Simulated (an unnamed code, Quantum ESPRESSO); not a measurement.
# Ballistic transmission: Al chain with a N atom on top of one atom, part 3 of 4

How well does the junction conduct in the ballistic limit? It is: Al chain with a N atom on top of one atom.

Quantum ESPRESSO 7.5; plane-wave DFT, PBE, GBRV ultrasoft pseudopotentials; cross-check by the unnamed code with PAW datasets.

So far. Step 2 (Self-consistent run): The run needed 32 iterations to bring the estimated error under 1e-07 Ry; the largest force on any atom, held or free, is 4.81 eV/Å. Step 3 (The open system): At no point does T exceed the number of channels.

### 4. Transmission with pwcond.x, with nz1 = 11

Level of this step: transmission by pwcond, lead and junction from one cell; plane-wave DFT, PBE, GBRV ultrasoft pseudopotentials (Quantum ESPRESSO).

A sensitivity test on the input.

Contents of cond.w.in:

```
&inputcond
  outdir = './out'
  prefixt = 'scf'
  tran_file = 'cond.w.dat'
  bdl = 0.6400000000
  bds = 4.1600000000
  ikind = 1
  ewind = 4.0
  epsproj = 1e-05
  nz1 = 11
  energy0 = 2.0
  denergy = -0.1
/
1
  0.00000000 0.00000000 1.00000000
41
```

Run with:

```
OMP_NUM_THREADS=1 mpirun -n 2 pwcond.x -in cond.w.in > cond.w.out
```

Output:

```text
[banner, memory and clock lines left out]
Program PWCOND v.7.5 starts
[citation notice left out]

[...]
./out/scf.save/

[...]
negative rho (up, down):  3.707E-05 0.000E+00
     Reading collected, re-writing distributed wavefunctions

===== INPUT FILE containing all the regions =====

     GEOMETRY:

     lattice parameter (alat)  =      14.1729  a.u.
     the volume                =   11843.3270 (a.u.)^3
     the cross section         =     200.8724 (a.u.)^2
     l of the unit cell        =       4.1600 (alat)
     number of atoms/cell      =           14
     number of atomic types    =            2

     crystal axes: (cart. coord. in units of alat)
               a(1) = (  1.0000  0.0000  0.0000 )
               a(2) = (  0.0000  1.0000  0.0000 )
               a(3) = (  0.0000  0.0000  4.1600 )

   Cartesian axes

     site n.     atom                  positions (alat units)
          1        Al     tau(  1)=(  0.5000  0.5000  4.1600  )
          2        Al     tau(  2)=(  0.5000  0.5000  0.3200  )
          3        Al     tau(  3)=(  0.5000  0.5000  0.6400  )
          4        Al     tau(  4)=(  0.5000  0.5000  0.9600  )
          5        Al     tau(  5)=(  0.5000  0.5000  1.2800  )
          6        Al     tau(  6)=(  0.5000  0.5000  1.6000  )
          7        Al     tau(  7)=(  0.5000  0.5000  1.9200  )
          8        N      tau(  8)=(  0.7175  0.5000  1.9200  )
          9        Al     tau(  9)=(  0.5000  0.5000  2.2400  )
         10        Al     tau( 10)=(  0.5000  0.5000  2.5600  )
         11        Al     tau( 11)=(  0.5000  0.5000  2.8800  )
         12        Al     tau( 12)=(  0.5000  0.5000  3.2000  )
         13        Al     tau( 13)=(  0.5000  0.5000  3.5200  )
         14        Al     tau( 14)=(  0.5000  0.5000  3.8400  )

     nr1s                      =           54
     nr2s                      =           54
     nr3s                      =          225
     nr1sx                     =           54
     nr2sx                     =           54
     nr3sx                     =          225
     nr1                       =           60
     nr2                       =           60
     nr3                       =          250
     nr1x                      =           60
     nr2x                      =           60
     nr3x                      =          250

 _______________________________
  Radii of nonlocal spheres:

     type       ibeta     ang. mom.          radius (alat units)
       Al         1         0                    0.1354
       Al         2         1                    0.1354
       Al         3         2                    0.1354
       N          1         0                    0.0853
       N          2         0                    0.0853
       N          3         1                    0.0853
       N          4         1                    0.0853
----- General information -----

--- T calc. with identical leads (ikind=1) ---

     nrx                       =           54
     nry                       =           54
     nz1                       =           11

     energy0               =         2.0E+00
     denergy               =        -1.0E-01
     nenergy               =         41
     ecut2d                =         3.4E+01
     ewind                 =         4.0E+00
     epsproj               =         1.0E-05

     number of k_|| points=    1
                       cryst. coord.
        k(    1) = (   0.0000000   0.0000000), wk =   1.0000000
----- Information about left/right lead -----

     nocros                   =            9
     noins                    =            9
     norb                     =           27
     norbf                    =          116
     nrz                      =           35

      iorb      type   ibeta   ang. mom.   m       position (alat)
        1        1       1        0        1   taunew(   1)=(  0.5000  0.5000  0.0000)
        2        1       2        1        1   taunew(   2)=(  0.5000  0.5000  0.0000)
[...]
27        1       3        2        5   taunew(  27)=(  0.5000  0.5000  0.6400)
    k slab    z(k)  z(k+1)     crossing(iorb=1,norb)
    1   0.0000 0.0183 0.0183   111111111000000000000000000
    2   0.0183 0.0366 0.0183   111111111000000000000000000
[...]
35   0.6217 0.6400 0.0183   000000000000000000111111111
----- Information about scattering region -----

     noins                    =           98
     norb                     =          116
     norbf                    =          116
     nrz                      =          190

      iorb      type   ibeta   ang. mom.   m       position (alat)
        1        1       1        0        1   taunew(   1)=(  0.5000  0.5000 -0.0000)
        2        1       2        1        1   taunew(   2)=(  0.5000  0.5000 -0.0000)
[...]
116        1       3        2        5   taunew( 116)=(  0.5000  0.5000  3.5200)
 ngper, shell number =          545          70
 ngper, n2d =          545         173
---  E-Ef =    2.0000000  k =    0.0000000   0.0000000
---  ie =          1  ik =          1
 Nchannels of the left tip =            3
 Right moving states:
   k1(2pi/a)   k2(2pi/a)   E-Ef (eV)
   0.1546450  -0.0000031   2.0000000
  -0.3756433  -0.0000006   2.0000000
  -0.3760041  -0.0000016   2.0000000
 Left moving states:
   k1(2pi/a)   k2(2pi/a)   E-Ef (eV)
  -0.1546450  -0.0000031   2.0000000
   0.3756433  -0.0000006   2.0000000
   0.3760041  -0.0000016   2.0000000

 to transmit
 Band j to band i transmissions and reflections:
    j         i     |T_ij|^2    |R_ij|^2

    1 -->     1     0.36778     0.04042
    1 -->     2     0.00000     0.00000
    1 -->     3     0.42558     0.16621
   Total T_j, R_j =    0.79337  0.20663

    2 -->     1     0.00000     0.00000
    2 -->     2     0.12950     0.87050
    2 -->     3     0.00000     0.00000
   Total T_j, R_j =    0.12950  0.87050

    3 -->     1     0.42991     0.16621
    3 -->     2     0.00000     0.00000
    3 -->     3     0.06889     0.33498
   Total T_j, R_j =    0.49880  0.50120

E-Ef(ev), T(x2 spins) =    2.0000000   2.8433397
---  E-Ef =    1.9000000  k =    0.0000000   0.0000000
---  ie =          2  ik =          1
 Nchannels of the left tip =            3
 Right moving states:
   k1(2pi/a)   k2(2pi/a)   E-Ef (eV)
   0.1455733  -0.0000031   1.9000000
  -0.3889428  -0.0000006   1.9000000
  -0.3893109  -0.0000017   1.9000000
 Left moving states:
   k1(2pi/a)   k2(2pi/a)   E-Ef (eV)
  -0.1455733  -0.0000031   1.9000000
   0.3889428  -0.0000006   1.9000000
   0.3893109  -0.0000017   1.9000000

 to transmit
 Band j to band i transmissions and reflections:
    j         i     |T_ij|^2    |R_ij|^2

    1 -->     1     0.36391     0.04090
    1 -->     2     0.00000     0.00000
    1 -->     3     0.42397     0.17121
   Total T_j, R_j =    0.78789  0.21211

    2 -->     1     0.00000     0.00000
    2 -->     2     0.09228     0.90772
    2 -->     3     0.00000     0.00000
   Total T_j, R_j =    0.09228  0.90772

    3 -->     1     0.42823     0.17121
    3 -->     2     0.00000     0.00000
    3 -->     3     0.07054     0.33002
   Total T_j, R_j =    0.49877  0.50123

E-Ef(ev), T(x2 spins) =    1.9000000   2.7578698
---  E-Ef =    1.8000000  k =    0.0000000   0.0000000
---  ie =          3  ik =          1
 Nchannels of the left tip =            3
 Right moving states:
   k1(2pi/a)   k2(2pi/a)   E-Ef (eV)
   0.1363155  -0.0000031   1.8000000
  -0.4025336  -0.0000006   1.8000000
  -0.4029095  -0.0000017   1.8000000
 Left moving states:
   k1(2pi/a)   k2(2pi/a)   E-Ef (eV)
  -0.1363155  -0.0000031   1.8000000
   0.4025336  -0.0000006   1.8000000
   0.4029095  -0.0000017   1.8000000

 to transmit
 Band j to band i transmissions and reflections:
    j         i     |T_ij|^2    |R_ij|^2

    1 -->     1     0.35894     0.04173
    1 -->     2     0.00000     0.00000
    1 -->     3     0.42238     0.17695
   Total T_j, R_j =    0.78132  0.21868

    2 -->     1     0.00000     0.00000
    2 -->     2     0.06134     0.93866
    2 -->     3     0.00000     0.00000
   Total T_j, R_j =    0.06134  0.93866

    3 -->     1     0.42569     0.17695
    3 -->     2     0.00000     0.00000
    3 -->     3     0.07315     0.32421
   Total T_j, R_j =    0.49884  0.50116

E-Ef(ev), T(x2 spins) =    1.8000000   2.6830065
[... further energies and points left out ...]
---  E-Ef =   -1.8000000  k =    0.0000000   0.0000000
---  ie =         39  ik =          1
 Nchannels of the left tip =            1
 Right moving states:
   k1(2pi/a)   k2(2pi/a)   E-Ef (eV)
  -0.1061255  -0.0000033  -1.8000000
 Left moving states:
   k1(2pi/a)   k2(2pi/a)   E-Ef (eV)
   0.1061255  -0.0000033  -1.8000000

 to transmit
 Band j to band i transmissions and reflections:
    j         i     |T_ij|^2    |R_ij|^2

    1 -->     1     0.34928     0.65072
   Total T_j, R_j =    0.34928  0.65072

E-Ef(ev), T(x2 spins) =   -1.8000000   0.6985571
---  E-Ef =   -1.9000000  k =    0.0000000   0.0000000
---  ie =         40  ik =          1
 Nchannels of the left tip =            1
 Right moving states:
   k1(2pi/a)   k2(2pi/a)   E-Ef (eV)
  -0.1186516  -0.0000033  -1.9000000
 Left moving states:
   k1(2pi/a)   k2(2pi/a)   E-Ef (eV)
   0.1186516  -0.0000033  -1.9000000

 to transmit
 Band j to band i transmissions and reflections:
    j         i     |T_ij|^2    |R_ij|^2

    1 -->     1     0.40816     0.59184
   Total T_j, R_j =    0.40816  0.59184

E-Ef(ev), T(x2 spins) =   -1.9000000   0.8163215
---  E-Ef =   -2.0000000  k =    0.0000000   0.0000000
---  ie =         41  ik =          1
 Nchannels of the left tip =            1
 Right moving states:
   k1(2pi/a)   k2(2pi/a)   E-Ef (eV)
  -0.1308112  -0.0000033  -2.0000000
 Left moving states:
   k1(2pi/a)   k2(2pi/a)   E-Ef (eV)
   0.1308112  -0.0000033  -2.0000000

 to transmit
 Band j to band i transmissions and reflections:
    j         i     |T_ij|^2    |R_ij|^2

    1 -->     1     0.46190     0.53810
   Total T_j, R_j =    0.46190  0.53810

E-Ef(ev), T(x2 spins) =   -2.0000000   0.9237938
   T_tot     2.00000      0.28433E+01
   T_tot     1.90000      0.27579E+01
   T_tot     1.80000      0.26830E+01
   T_tot     1.70000      0.26192E+01
   T_tot     1.60000      0.25653E+01
   T_tot     1.50000      0.25186E+01
   T_tot     1.40000      0.24746E+01
   T_tot     1.30000      0.24266E+01
   T_tot     1.20000      0.23555E+01
   T_tot     1.10000      0.23229E+01
   T_tot     1.00000      0.21877E+01
   T_tot     0.90000      0.19550E+01
   T_tot     0.80000      0.13998E+01
   T_tot     0.70000      0.12444E+01
   T_tot     0.60000      0.12103E+01
   T_tot     0.50000      0.12552E+01
   T_tot     0.40000      0.13678E+01
   T_tot     0.30000      0.15369E+01
   T_tot     0.20000      0.17387E+01
   T_tot     0.10000      0.19339E+01
   T_tot    -0.00000      0.20702E+01
   T_tot    -0.10000      0.20685E+01
   T_tot    -0.20000      0.18919E+01
   T_tot    -0.30000      0.20035E+01
   T_tot    -0.40000      0.00000E+00
   T_tot    -0.50000      0.00000E+00
   T_tot    -0.60000      0.00000E+00
   T_tot    -0.70000      0.00000E+00
   T_tot    -0.80000      0.00000E+00
   T_tot    -0.90000      0.00000E+00
   T_tot    -1.00000      0.00000E+00
   T_tot    -1.10000      0.00000E+00
   T_tot    -1.20000      0.00000E+00
   T_tot    -1.30000      0.18151E-01
   T_tot    -1.40000      0.15440E+00
   T_tot    -1.50000      0.29564E+00
   T_tot    -1.60000      0.43603E+00
   T_tot    -1.70000      0.57126E+00
   T_tot    -1.80000      0.69856E+00
   T_tot    -1.90000      0.81632E+00
   T_tot    -2.00000      0.92379E+00

[...]
```

Beside the run it was changed from:

```
                                  quantity  this run  unchanged run  difference
 transmission at the Fermi level, one spin     1.035          1.036     -0.0011
lead channels at the Fermi level, one spin         2              2           0
```

Over all energies T moves by up to 0.0016, at -0.2 eV.

The physical values in this table move by up to 0.11 %.

### 5. Transmission with pwcond.x, with ecut = 1

One more run, with a changed input.

Contents of cond.bad.in:

```
&inputcond
  outdir = './out'
  prefixt = 'scf'
  tran_file = 'cond.bad.dat'
  bdl = 0.6400000000
  bds = 4.1600000000
  ikind = 1
  ewind = 4.0
  epsproj = 1e-05
  nz1 = 7
  ecut = 1
  energy0 = 2.0
  denergy = -0.1
/
1
  0.00000000 0.00000000 1.00000000
41
```

Run with:

```
OMP_NUM_THREADS=1 mpirun -n 2 pwcond.x -in cond.bad.in > cond.bad.out
```

Output:

```text
[banner, memory and clock lines left out]
Program PWCOND v.7.5 starts

          URL

 %%%%%%%%%%%%%%%%%%%%%%%%%%%%%%%%%%%%%%%%%%%%%%%%%%%%%%%%%%%%%%%%%%%%%%%%%%%%%%
     Error in routine do_cond (5010):
     reading inputcond namelist
 %%%%%%%%%%%%%%%%%%%%%%%%%%%%%%%%%%%%%%%%%%%%%%%%%%%%%%%%%%%%%%%%%%%%%%%%%%%%%%

     stopping ...
[the rest left out]
```

The program refused the input before any cycle.

A key was misspelt on purpose.

The message: “do_cond (5010): reading inputcond namelist”. The namelist reader stops at a key that the namelist doesn't hold; the line has to be put right or, where the proper key already stands in the input, deleted.

(Part 3 of 4 ends here.)

[Logs are printed without paths, hosts, clocks, repeated set-up lines and the standing remarks that a program may print on its own settings, such as how far it seeks lower states.]

[Hosts, paths, dates, database ids (printed as entryN), source tags and the programs' standing remarks are cut or masked in the printed files.]

[Maps of the electrostatic potential energy from the unnamed code leave out the sawtooth potential of an applied field or a dipole correction, so their vacuum need not be flat; planar profiles and work functions include it.]
